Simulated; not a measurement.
## Random alloy of the diamond Si-C (dilute carbon) line, x = 0.0781 (64 atoms): from LDA to hybrid functionals

The cell holds 64 atoms: 59 Si and 5 C. Its edges and angles: a = 10.642 Å, b = 10.642 Å, c = 10.642 Å, α = 90.0°, β = 90.0°, γ = 90.0°. It derives from Si (diamond Si-C (dilute carbon)) and C, repeated 2×2×2. diamond Si-C (dilute carbon): 64 atoms, 5 of 64 Si sites given to C at random, cell and internal coordinates interpolated linearly between the end members (Vegard's rule); not relaxed, displaced by a Gaussian of 0.02 A. Lattice constants are starting values near those of PBE.

* method: Kohn-Sham DFT, PBE, PAW (set soft_2), plane waves (and 7 further levels or steps)
* program: unnamed code
* settings of one run: cutoff 420 eV, 1×1×1 k-mesh, Fermi-Dirac occupations, smearing width 0.05 eV, threads 4, repeats 1×1×1, PAW set soft 2
* cost: 9 runs, 11 min in all on 4 threads of INTEL XEON PLATINUM 8581C at 2.10GHz (Emerald Rapids), shared host (the runs of this entry)
* notes: One k-point samples the zone, so gaps and level spacings can miss the band edges. The geometry was built by rule, was displaced at random and isn’t relaxed at this level: its force components are 0.93 eV/Å r.m.s. The host structure and its lattice constant were typed by rule, without a check against the phase diagram. Only the Γ point is sampled, in a cell whose shortest periodic width is 11 Å.
* free energy per atom: -605.3577 eV/atom
* density: 2.366 g/cm³
* pressure: 3.212 GPa
* r.m.s. force component: 0.9256 eV/Å
* spacing of highest filled and lowest empty level: 0.3034 eV
* wall time of the 9 DFT runs: 11 min

In order of size, the gap is 0.303 eV (PBE), 0.451 eV (r2SCAN), 0.913 eV (HSE06), 1.57 eV (B3LYP) and 1.60 eV (PBE0). Not ranked, for another mesh or no clear gap: functional LDA and functional PBEsol. Among the changes of functional, dispersion, potentials or spin set against this reference that can be judged, functional PBE0 moves the forces most, by 77 meV/Å r.m.s. (8.4 %). Left aside here: functional HSE06, support functions (73 meV/Å).

[Hosts, paths, dates, database ids (printed as entryN), source tags and the programs' standing remarks are cut or masked in the printed files.]
